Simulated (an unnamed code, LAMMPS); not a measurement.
# Glassy 63GeO2-37Al2O3 (mol %) (112 atoms) under strain, part 2 of 3

Aim: relax glassy 63GeO2-37Al2O3 (mol %) (112 atoms), then change its volume and shape to read moduli from the stress.

unnamed code; Kohn-Sham DFT, revPBE, PAW (set soft_2), plane waves.

The cell: 19 Ge, 22 Al and 71 O. The quench rate of 20 K/ps is many orders above laboratory rates. The starting topology of bonds comes from the classical model. Sampling is at Γ alone.

So far. Step 2 (Single point at the start): The r.m.s. force at the start is 1.2 eV/Å. Step 3 (Cell and atoms relaxed): The relaxation converged after 15 steps, with a largest force component of 0.041 eV/Å.

**4. Single point at the relaxed geometry**

One more single point at the end of the walk gives the fuller output and checks the residual forces.

Contents of input.yaml:

```yaml
crystal:
  lattice:
    - [11.50792, 0.02642, 0.05942]
    - [0.02642, 11.51234, -0.14798]
    - [0.05942, -0.14798, 11.79325]
  atoms:
    - { symbol: Ge, position: [0.19287, 0.90536, 0.90194] }
    - { symbol: Ge, position: [0.03585, 0.76142, 0.28123] }
    - { symbol: Ge, position: [0.05324, 0.82647, 0.67991] }
    - { symbol: Ge, position: [0.73593, 0.1269, 0.51058] }
    - { symbol: Ge, position: [0.11862, 0.361, 0.53942] }
    - { symbol: Ge, position: [0.31095, 0.14163, 0.46437] }
    [... 100 atom lines left out ...]
    - { symbol: O, position: [0.0051, 0.36321, 0.19452] }
    - { symbol: O, position: [0.37285, 0.66889, 0.2067] }
    - { symbol: O, position: [0.44136, 0.41456, 0.57095] }
    - { symbol: O, position: [0.64998, 0.41349, 0.69126] }
    - { symbol: O, position: [0.58311, 0.38748, 0.30804] }
    - { symbol: O, position: [0.18992, 0.21563, 0.14742] }
kpoints:
  mp_grid: { grid: [1, 1, 1] }
hamiltonian:
  xc: revpbe
scf:
  occupations: { method: gaussian, width: 0.05 }
output:
  forces: true
  stress: true
  populations: true
  dos:
    method: { smearing: { sigma: 0.1 } }
    de: 0.1
    projected: { site_lists: { Al: [Al], Ge: [Ge], O: [O] } }
  eigenvalues: true
  write_density: true
  write_potential: true
  volumetric_format: npy
```

On the command line:

```bash
$ dft run input.yaml --threads 4 --pin off --max-ram 12288MiB --backend cpu --events-out ev --progress --plain --runs-dir out
```

Numbers of over 12 decimals in the logs are rounded to 6 here.

What it wrote:

```text
[...]
Crystal: 112 atoms, lattice volume = 1562.105 Å³
Basis set: ecut = 420 eV, 30547 PW (Γ), exchange–correlation on 160×160×160 points (8 copies of the dense FFT grid, shifted against one another)
Bands: 491, of which v1, the nominal top of the filled ones, is band 379 counted from 1 (378 counted from 0)
Symmetry: 1 space group operations
[...]
k-points: 1
[...]
SCF iter   1: F=—  HF=-133995.318510 eV  |F-HF|=—  |Δ(HF+E_count)|=         —  Δρ=4.11e-3  dr2=3.05e-1  ethr=1.77e-3  ⟨swp⟩=6.0  Hψ=1859  notcnv=0  defer=89
[...]
SCF iter  10: F=-133995.256389 eV  HF=-133995.256389 eV  |F-HF|=2.14e-8  |Δ(HF+E_count)|=   1.38e-7  Δρ=1.22e-6  dr2=2.39e-8  ethr=1.32e-11  ⟨swp⟩=17.0  Hψ=3831  notcnv=0
SCF 1 converged in 10 iterations: F = -133995.256389 eV  dr2 = 2.39e-8
[...]
SCF converged after 10 iterations
Free energy (F): -133995.256389 eV
[...]
Internal energy: -133995.256389 eV  (E = F + TS)
E sigma→0 (E₀):  -133995.256389 eV
Fermi energy:    4.954612 eV
[...]
--- Forces (eV/Å), atoms counted from 1 ---
  atom   1  Ge    -0.02545674     0.02819423    -0.01088991
  atom   2  Ge    -0.00541779    -0.01779438     0.00063567
  atom   3  Ge    -0.01063069     0.01040739    -0.00761947
  atom   4  Ge     0.01658233     0.00747249     0.00087719
  atom   5  Ge    -0.02645661     0.00535230    -0.02255887
  atom   6  Ge    -0.02248182    -0.03782272    -0.00388749
  atom   7  Ge    -0.00525600    -0.01378466    -0.01890077
  atom   8  Ge     0.03672188     0.02318527     0.00955545
  atom   9  Ge    -0.00986153    -0.00480304    -0.01412556
  atom  10  Ge    -0.00043733    -0.00315345    -0.00559975
  atom  11  Ge    -0.00541346     0.02466927    -0.00214276
  atom  12  Ge    -0.01546396     0.00729425    -0.00221644
  atom  13  Ge     0.00432744    -0.00310684     0.00788527
  atom  14  Ge     0.00983317     0.02234176     0.00299568
[...]
atom 111  O     -0.01326851     0.00647003    -0.01810939
  atom 112  O      0.00096896     0.00311891     0.00701825
  max |Σ_I F_I| component: 6.53e-5 eV/Å
--- Stress (GPa, compression-positive) ---
        0.038130      -0.005502       0.013906
       -0.005493       0.018905      -0.011102
        0.013906      -0.011104       0.006923
  P = ⅓ Tr σ = 0.0213 GPa (0.213 kbar)
--- Band table (eV) ---
[...]
--- Löwdin populations: 112 sites ---
  site symbol       q [e]
     0     Ge     12.4176
     1     Ge     12.3919
     2     Ge     12.4122
[...]
111      O      6.7843
  spilling = 0.006228 (of n_electrons = 758.000000)
```

Elapsed: 39 s, on 4 threads of Intel Xeon at 2.80GHz (Skylake/Cascade Lake), shared host; peak memory 2.3 GiB.

The run gave:

```yaml
free_energy: -133995.2564 eV
free_energy_per_atom: -1196.3862 eV/atom
scf_cycles: 10
pressure: 0.02132 GPa
r_m_s_force_component: 0.01118 eV/Å
longest_force: 0.04447 eV/Å
fermi_energy: 4.955 eV
spacing_of_highest_filled_and_lowest_empty_level: 1.928 eV
spilling_of_the_projection: 0.006228
```

**5. Volume -3 %**

The relaxed cell is scaled evenly and the atoms are relaxed again; the stress at the end gives one point of P(V).

input.yaml, the sections that differ from step 4:

```yaml
crystal:
  lattice:
    - [11.39167, 0.02615, 0.05882]
    - [0.02615, 11.39605, -0.14649]
    - [0.05882, -0.14649, 11.67412]
  atoms:
    [... the 112 atom lines of step 4 ...]
output:
  forces: true
  eigenvalues: true
  stress: true
relax:
  f_tol: 0.05
  max_steps: 70
# kpoints, hamiltonian, scf: as in step 4
```

What it wrote:

```text
Warning: output.stress: scf.convergence.dr2_threshold = 1e-7 eV (the SCF's general default) is looser than the 1.08e-8 eV advised for a printed stress (1e-10 eV for each atom of the cell: 112, of which 108 are counted). What an SCF threshold leaves in a stress goes as its square root, and in the free energy as the threshold itself, and one threshold admits the most on a small cell: [...]
[...]
Crystal: 112 atoms, lattice volume = 1515.242 Å³
Basis set: ecut = 420 eV, 29597 PW (Γ), exchange–correlation on 160×160×160 points (8 copies of the dense FFT grid, shifted against one another)
Bands: 491, of which v1, the nominal top of the filled ones, is band 379 counted from 1 (378 counted from 0)
Symmetry: 1 space group operations
[...]
k-points: 1
[...]
SCF iter   1: F=—  HF=-133994.625662 eV  |F-HF|=—  |Δ(HF+E_count)|=         —  Δρ=4.05e-3  dr2=2.90e-1  ethr=1.77e-3  ⟨swp⟩=6.0  Hψ=1849  notcnv=0  defer=89
[...]
SCF iter   6: F=—  HF=-133994.600731 eV  |F-HF|=—  |Δ(HF+E_count)|=   1.52e-4  Δρ=5.04e-5  dr2=3.86e-5  ethr=3.31e-8  ⟨swp⟩=2.0  Hψ=655  notcnv=0  defer=106
SCF iter   7: F=-133994.600755 eV  HF=-133994.600750 eV  |F-HF|=5.03e-6  |Δ(HF+E_count)|=   1.86e-5  Δρ=1.69e-5  dr2=5.08e-6  ethr=5.09e-9  ⟨swp⟩=12.0  Hψ=2357  notcnv=0
SCF 1 converged in 7 iterations: F = -133994.600755 eV  dr2 = 5.08e-6
[...]
relax step   1: F+E_penalty+E_count = -133994.60075469 eV  Δ(F+E_penalty+E_count) = +0.000e0 eV  max|allowed force component| = 4.112e-1 eV/Å  Δτ_max = 0.0000 Å  (7 SCF iters, dr2 threshold 6.25e-5 eV, accepted)
[...]
relax step   2: F+E_penalty+E_count = -133994.81420918 eV  Δ(F+E_penalty+E_count) = -2.135e-1 eV  max|allowed force component| = 2.370e-1 eV/Å  Δτ_max = 0.0486 Å  (6 SCF iters, dr2 threshold 1.06e-5 eV, accepted)
[...]
relax step   3: F+E_penalty+E_count = -133994.94041740 eV  Δ(F+E_penalty+E_count) = -1.262e-1 eV  max|allowed force component| = 1.474e-1 eV/Å  Δτ_max = 0.0701 Å  (8 SCF iters, dr2 threshold 3.51e-6 eV, accepted)
relax step   4: F+E_penalty+E_count = -133994.93908174 eV  Δ(F+E_penalty+E_count) = +1.336e-3 eV  max|allowed force component| = 1.413e-1 eV/Å  Δτ_max = 0.2000 Å  (8 SCF iters, dr2 threshold 7.21e-6 eV, rejected (line search))
relax step   5: F+E_penalty+E_count = -133994.95899254 eV  Δ(F+E_penalty+E_count) = -1.858e-2 eV  max|allowed force component| = 2.030e-1 eV/Å  Δτ_max = 0.1000 Å  (9 SCF iters, accepted)
relax step   6: F+E_penalty+E_count = -133994.96727702 eV  Δ(F+E_penalty+E_count) = -8.284e-3 eV  max|allowed force component| = 7.091e-2 eV/Å  Δτ_max = 0.1000 Å  (6 SCF iters, dr2 threshold 1.59e-5 eV, accepted)
relax step   7: F+E_penalty+E_count = -133994.96219804 eV  Δ(F+E_penalty+E_count) = +5.079e-3 eV  max|allowed force component| = 6.115e-2 eV/Å  Δτ_max = 0.1500 Å  (9 SCF iters, rejected (line search))
[...]
relax step   8: F+E_penalty+E_count = -133994.97255788 eV  Δ(F+E_penalty+E_count) = -5.281e-3 eV  max|allowed force component| = 4.747e-2 eV/Å  Δτ_max = 0.0541 Å  (9 SCF iters, accepted)
SCF converged after 9 iterations
Free energy (F): -133994.972558 eV
[...]
Internal energy: -133994.972558 eV  (E = F + TS)
E sigma→0 (E₀):  -133994.972558 eV
Fermi energy:    5.333530 eV
[...]
Σ components = -133994.972558   (vs F -133994.972558, Δ=0.00e0)
--- Forces (eV/Å), atoms counted from 1 ---
  atom   1  Ge    -0.01013259    -0.00512061    -0.01225115
  atom   2  Ge     0.00377019     0.01709376     0.00942567
  atom   3  Ge     0.00895838    -0.03003904     0.01021698
  atom   4  Ge    -0.01005411    -0.00761644    -0.01270854
[...]
atom 112  O     -0.00906508     0.01164510     0.00217300
  max |Σ_I F_I| component: 2.26e-4 eV/Å
--- Stress (GPa, compression-positive) ---
        1.772676      -0.103601      -0.265317
       -0.103591       2.182741      -0.032761
       -0.265318      -0.032764       1.794657
  P = ⅓ Tr σ = 1.9167 GPa (19.167 kbar)
--- Band table (eV) ---
[...]
--- Relaxed structure (8 steps of the walk, 6 accepted, 0 SCFs on fresh bases) ---
  F+E_penalty+E_count = -133994.97255788 eV   max|allowed force component| = 4.747e-2 eV/Å
  atoms:
    - { symbol: Ge, position: [0.192944, 0.905767, 0.901046] }
    - { symbol: Ge, position: [0.038111, 0.760292, 0.286417] }
    - { symbol: Ge, position: [0.051663, 0.830454, 0.675310] }
    - { symbol: Ge, position: [0.735774, 0.129968, 0.510244] }
[...]
- { symbol: O, position: [0.191728, 0.214391, 0.154275] }
```

Elapsed: 3.7 min, on 4 threads; peak memory 2.3 GiB; 13 min of CPU time.

The program notes that the SCF threshold is loose for the stress.

The relaxation converged after 8 steps, 0.372 eV below its start, with a largest force component of 0.047 eV/Å.

Volume -3 %: the energy stands 0.284 eV above that of the reference, at a pressure of 1.92 GPa.

**6. Volume +3 %**

The relaxed cell is scaled to another volume.

Input and log are left out; they have the form of those shown for this kind of step.

The job ended after 4.6 min (4 threads of Intel Xeon at 2.80GHz (Skylake/Cascade Lake), shared host; peak memory 2.4 GiB; 15 min of CPU time).

The relaxation converged after 9 steps, 0.467 eV below its start, with a largest force component of 0.023 eV/Å.

Volume +3 %: the energy stands 0.103 eV above that of the reference, at a pressure of -1.71 GPa.

**7. Volume -6 %**

The relaxed cell is scaled to another volume.

Input and log are left out; they have the form of those shown for this kind of step.

Elapsed: 4.9 min, on 4 threads of Intel Xeon at 2.80GHz (Skylake/Cascade Lake), shared host; peak memory 2.3 GiB; 17 min of CPU time.

The relaxation converged after 12 steps, 1.63 eV below its start, with a largest force component of 0.035 eV/Å.

Volume -6 %: the energy stands 1.11 eV above that of the reference, at a pressure of 3.58 GPa.

**8. Volume +6 %**

The relaxed cell is scaled to another volume.

input.yaml, the sections that differ from step 5:

```yaml
crystal:
  lattice:
    - [11.73362, 0.02694, 0.06059]
    - [0.02694, 11.73813, -0.15088]
    - [0.06059, -0.15088, 12.02455]
  atoms:
    [... the 112 atom lines of step 4 ...]
# kpoints, hamiltonian, scf, output, relax: as in step 5
```

What it wrote:

```text
[...]
Crystal: 112 atoms, lattice volume = 1655.831 Å³
Basis set: ecut = 420 eV, 32375 PW (Γ), exchange–correlation on 160×160×162 points (8 copies of the dense FFT grid, shifted against one another)
Bands: 491, of which v1, the nominal top of the filled ones, is band 379 counted from 1 (378 counted from 0)
Symmetry: 1 space group operations
[...]
k-points: 1
[...]
SCF iter   1: F=—  HF=-133993.145186 eV  |F-HF|=—  |Δ(HF+E_count)|=         —  Δρ=4.26e-3  dr2=3.60e-1  ethr=1.77e-3  ⟨swp⟩=6.0  Hψ=1859  notcnv=0  defer=89
[...]
SCF iter   6: F=—  HF=-133993.073155 eV  |F-HF|=—  |Δ(HF+E_count)|=   1.86e-4  Δρ=6.65e-5  dr2=7.18e-5  ethr=5.75e-8  ⟨swp⟩=2.0  Hψ=676  notcnv=0  defer=103
SCF iter   7: F=-133993.073182 eV  HF=-133993.073175 eV  |F-HF|=6.63e-6  |Δ(HF+E_count)|=   2.05e-5  Δρ=2.27e-5  dr2=1.01e-5  ethr=8.25e-9  ⟨swp⟩=13.0  Hψ=2313  notcnv=0
SCF 1 converged in 7 iterations: F = -133993.073182 eV  dr2 = 1.01e-5
[...]
relax step   1: F+E_penalty+E_count = -133993.07318196 eV  Δ(F+E_penalty+E_count) = +0.000e0 eV  max|allowed force component| = 6.683e-1 eV/Å  Δτ_max = 0.0000 Å  (7 SCF iters, dr2 threshold 6.25e-5 eV, accepted)
[...]
relax step   2: F+E_penalty+E_count = -133993.78110644 eV  Δ(F+E_penalty+E_count) = -7.079e-1 eV  max|allowed force component| = 4.394e-1 eV/Å  Δτ_max = 0.1048 Å  (7 SCF iters, dr2 threshold 2.79e-5 eV, accepted)
[...]
relax step   3: F+E_penalty+E_count = -133994.14643747 eV  Δ(F+E_penalty+E_count) = -3.653e-1 eV  max|allowed force component| = 3.028e-1 eV/Å  Δτ_max = 0.1073 Å  (8 SCF iters, dr2 threshold 1.21e-5 eV, accepted)
relax step   4: F+E_penalty+E_count = -133994.26518965 eV  Δ(F+E_penalty+E_count) = -1.188e-1 eV  max|allowed force component| = 2.020e-1 eV/Å  Δτ_max = 0.2000 Å  (7 SCF iters, dr2 threshold 3.96e-5 eV, accepted)
relax step   5: F+E_penalty+E_count = -133994.30216164 eV  Δ(F+E_penalty+E_count) = -3.697e-2 eV  max|allowed force component| = 1.544e-1 eV/Å  Δτ_max = 0.2000 Å  (7 SCF iters, dr2 threshold 1.82e-5 eV, accepted)
relax step   6: F+E_penalty+E_count = -133994.35261556 eV  Δ(F+E_penalty+E_count) = -5.045e-2 eV  max|allowed force component| = 1.584e-1 eV/Å  Δτ_max = 0.2000 Å  (7 SCF iters, dr2 threshold 1.06e-5 eV, accepted)
relax step   7: F+E_penalty+E_count = -133994.38474491 eV  Δ(F+E_penalty+E_count) = -3.213e-2 eV  max|allowed force component| = 2.690e-1 eV/Å  Δτ_max = 0.1942 Å  (6 SCF iters, dr2 threshold 1.46e-5 eV, accepted)
relax step   8: F+E_penalty+E_count = -133994.39930812 eV  Δ(F+E_penalty+E_count) = -1.456e-2 eV  max|allowed force component| = 4.986e-2 eV/Å  Δτ_max = 0.0834 Å  (6 SCF iters, dr2 threshold 7.24e-5 eV, accepted)
[...]
relax step   9: F+E_penalty+E_count = -133994.39931100 eV  Δ(F+E_penalty+E_count) = -2.876e-6 eV  max|allowed force component| = 4.964e-2 eV/Å  Δτ_max = 0.0000 Å  (5 SCF iters, accepted)
SCF converged after 5 iterations
Free energy (F): -133994.399311 eV
[...]
Internal energy: -133994.399311 eV  (E = F + TS)
E sigma→0 (E₀):  -133994.399311 eV
Fermi energy:    4.222653 eV
[...]
Σ components = -133994.399311   (vs F -133994.399311, Δ=0.00e0)
--- Forces (eV/Å), atoms counted from 1 ---
  atom   1  Ge     0.00504508    -0.01838914     0.00449363
  atom   2  Ge     0.00543412     0.01020195     0.03182607
  atom   3  Ge    -0.01656118     0.00893136     0.02035315
  atom   4  Ge    -0.01930932     0.01032660     0.00561393
[...]
atom 112  O     -0.02213139    -0.00196234     0.00451775
  max |Σ_I F_I| component: 1.08e-4 eV/Å
--- Stress (GPa, compression-positive) ---
       -2.961095       0.053858       0.726272
        0.053864      -3.963690      -0.116043
        0.726274      -0.116042      -3.283727
  P = ⅓ Tr σ = -3.4028 GPa (-34.028 kbar)
--- Band table (eV) ---
[...]
--- Relaxed structure (9 steps of the walk, 9 accepted, 0 SCFs on fresh bases) ---
  F+E_penalty+E_count = -133994.39931100 eV   max|allowed force component| = 4.964e-2 eV/Å
  atoms:
    - { symbol: Ge, position: [0.193656, 0.904279, 0.902721] }
    - { symbol: Ge, position: [0.031425, 0.762995, 0.269511] }
    - { symbol: Ge, position: [0.056449, 0.815366, 0.689788] }
    - { symbol: Ge, position: [0.741147, 0.123402, 0.511774] }
[...]
- { symbol: O, position: [0.188463, 0.219489, 0.133312] }
```

Wall time 3.6 min (4 threads); peak memory 2.4 GiB; 13 min of CPU time.

The relaxation converged after 9 steps, 1.33 eV below its start, with a largest force component of 0.050 eV/Å.

Volume +6 %: the energy stands 0.857 eV above that of the reference, at a pressure of -3.40 GPa.

**9. Volume -10 %**

The relaxed cell is scaled to another volume.

Input and log are left out; they have the form of those shown for this kind of step.

Wall time 5.1 min (4 threads of Intel Xeon at 2.80GHz (Skylake/Cascade Lake), shared host); peak memory 2.2 GiB; 17 min of CPU time.

The relaxation converged after 11 steps, 5.29 eV below its start, with a largest force component of 0.042 eV/Å.

Volume -10 %: the energy stands 2.90 eV above that of the reference, at a pressure of 5.71 GPa.

**10. Stretched by 1 % along x**

The relaxed cell is strained along x alone, which gives the stiffness along x and its coupling to y and z.

input.yaml, the sections that differ from step 8:

```yaml
crystal:
  lattice:
    - [11.623, 0.02642, 0.05942]
    - [0.02668, 11.51234, -0.14798]
    - [0.06001, -0.14798, 11.79325]
  atoms:
    [... the 112 atom lines of step 4 ...]
# kpoints, hamiltonian, scf, output, relax: as in step 8
```

What it wrote:

```text
[...]
Crystal: 112 atoms, lattice volume = 1577.726 Å³
Basis set: ecut = 420 eV, 30857 PW (Γ), exchange–correlation on 160×160×160 points (8 copies of the dense FFT grid, shifted against one another)
Bands: 491, of which v1, the nominal top of the filled ones, is band 379 counted from 1 (378 counted from 0)
Symmetry: 1 space group operations
[...]
k-points: 1
[...]
SCF iter   1: F=—  HF=-133995.202033 eV  |F-HF|=—  |Δ(HF+E_count)|=         —  Δρ=4.13e-3  dr2=3.12e-1  ethr=1.77e-3  ⟨swp⟩=6.0  Hψ=2022  notcnv=0  defer=11
[...]
SCF iter   6: F=—  HF=-133995.139105 eV  |F-HF|=—  |Δ(HF+E_count)|=   1.70e-4  Δρ=5.39e-5  dr2=4.64e-5  ethr=4.09e-8  ⟨swp⟩=2.0  Hψ=636  notcnv=0  defer=106
SCF iter   7: F=-133995.139131 eV  HF=-133995.139126 eV  |F-HF|=5.19e-6  |Δ(HF+E_count)|=   2.10e-5  Δρ=1.95e-5  dr2=7.17e-6  ethr=6.12e-9  ⟨swp⟩=12.0  Hψ=2244  notcnv=0
SCF 1 converged in 7 iterations: F = -133995.139131 eV  dr2 = 7.17e-6
[...]
relax step   1: F+E_penalty+E_count = -133995.13913116 eV  Δ(F+E_penalty+E_count) = +0.000e0 eV  max|allowed force component| = 3.449e-1 eV/Å  Δτ_max = 0.0000 Å  (7 SCF iters, dr2 threshold 6.25e-5 eV, accepted)
[...]
relax step   2: F+E_penalty+E_count = -133995.18199341 eV  Δ(F+E_penalty+E_count) = -4.286e-2 eV  max|allowed force component| = 1.855e-1 eV/Å  Δτ_max = 0.0158 Å  (6 SCF iters, dr2 threshold 7.44e-6 eV, accepted)
[...]
relax step   3: F+E_penalty+E_count = -133995.20618136 eV  Δ(F+E_penalty+E_count) = -2.419e-2 eV  max|allowed force component| = 6.362e-2 eV/Å  Δτ_max = 0.0202 Å  (9 SCF iters, accepted)
relax step   4: F+E_penalty+E_count = -133995.15854859 eV  Δ(F+E_penalty+E_count) = +4.763e-2 eV  max|allowed force component| = 1.778e-1 eV/Å  Δτ_max = 0.2000 Å  (10 SCF iters, rejected (line search))
[...]
relax step   5: F+E_penalty+E_count = -133995.21517457 eV  Δ(F+E_penalty+E_count) = -8.993e-3 eV  max|allowed force component| = 3.177e-2 eV/Å  Δτ_max = 0.0613 Å  (10 SCF iters, accepted)
SCF converged after 10 iterations
Free energy (F): -133995.215175 eV
[...]
Internal energy: -133995.215175 eV  (E = F + TS)
E sigma→0 (E₀):  -133995.215175 eV
Fermi energy:    4.830741 eV
[...]
Σ components = -133995.215175   (vs F -133995.215175, Δ=0.00e0)
--- Forces (eV/Å), atoms counted from 1 ---
  atom   1  Ge     0.00505225     0.00548748     0.00104708
  atom   2  Ge     0.00970698     0.00886670    -0.00457867
  atom   3  Ge     0.00039120     0.00466418    -0.00397067
  atom   4  Ge    -0.00623739     0.00035997    -0.00397746
[...]
atom 112  O      0.00717722    -0.00303555    -0.00499350
  max |Σ_I F_I| component: 1.50e-4 eV/Å
--- Stress (GPa, compression-positive) ---
       -0.927177       0.018860       0.179355
        0.018868      -0.375702       0.015036
        0.179355       0.015034      -0.280188
  P = ⅓ Tr σ = -0.5277 GPa (-5.277 kbar)
--- Band table (eV) ---
[...]
--- Relaxed structure (5 steps of the walk, 4 accepted, 0 SCFs on fresh bases) ---
  F+E_penalty+E_count = -133995.21517457 eV   max|allowed force component| = 3.177e-2 eV/Å
  atoms:
    - { symbol: Ge, position: [0.192743, 0.905132, 0.902565] }
    - { symbol: Ge, position: [0.034806, 0.762552, 0.278630] }
    - { symbol: Ge, position: [0.054331, 0.824870, 0.681540] }
    - { symbol: Ge, position: [0.736300, 0.126477, 0.511100] }
[...]
- { symbol: O, position: [0.188175, 0.216675, 0.144542] }
```

The job ended after 2 min (4 threads; peak memory 2.4 GiB).

The relaxation converged after 5 steps, 0.0760 eV below its start, with a largest force component of 0.032 eV/Å.

Stretched by 1 % along x: the energy stands 0.0412 eV above that of the reference, at a pressure of -0.528 GPa.

(Continued in part 3 of 3.)

[Logs are printed without paths, hosts, clocks, repeated set-up lines and the standing remarks that a program may print on its own settings, such as how far it seeks lower states.]

[Hosts, paths, dates, database ids (printed as entryN), source tags and the programs' standing remarks are cut or masked in the printed files.]
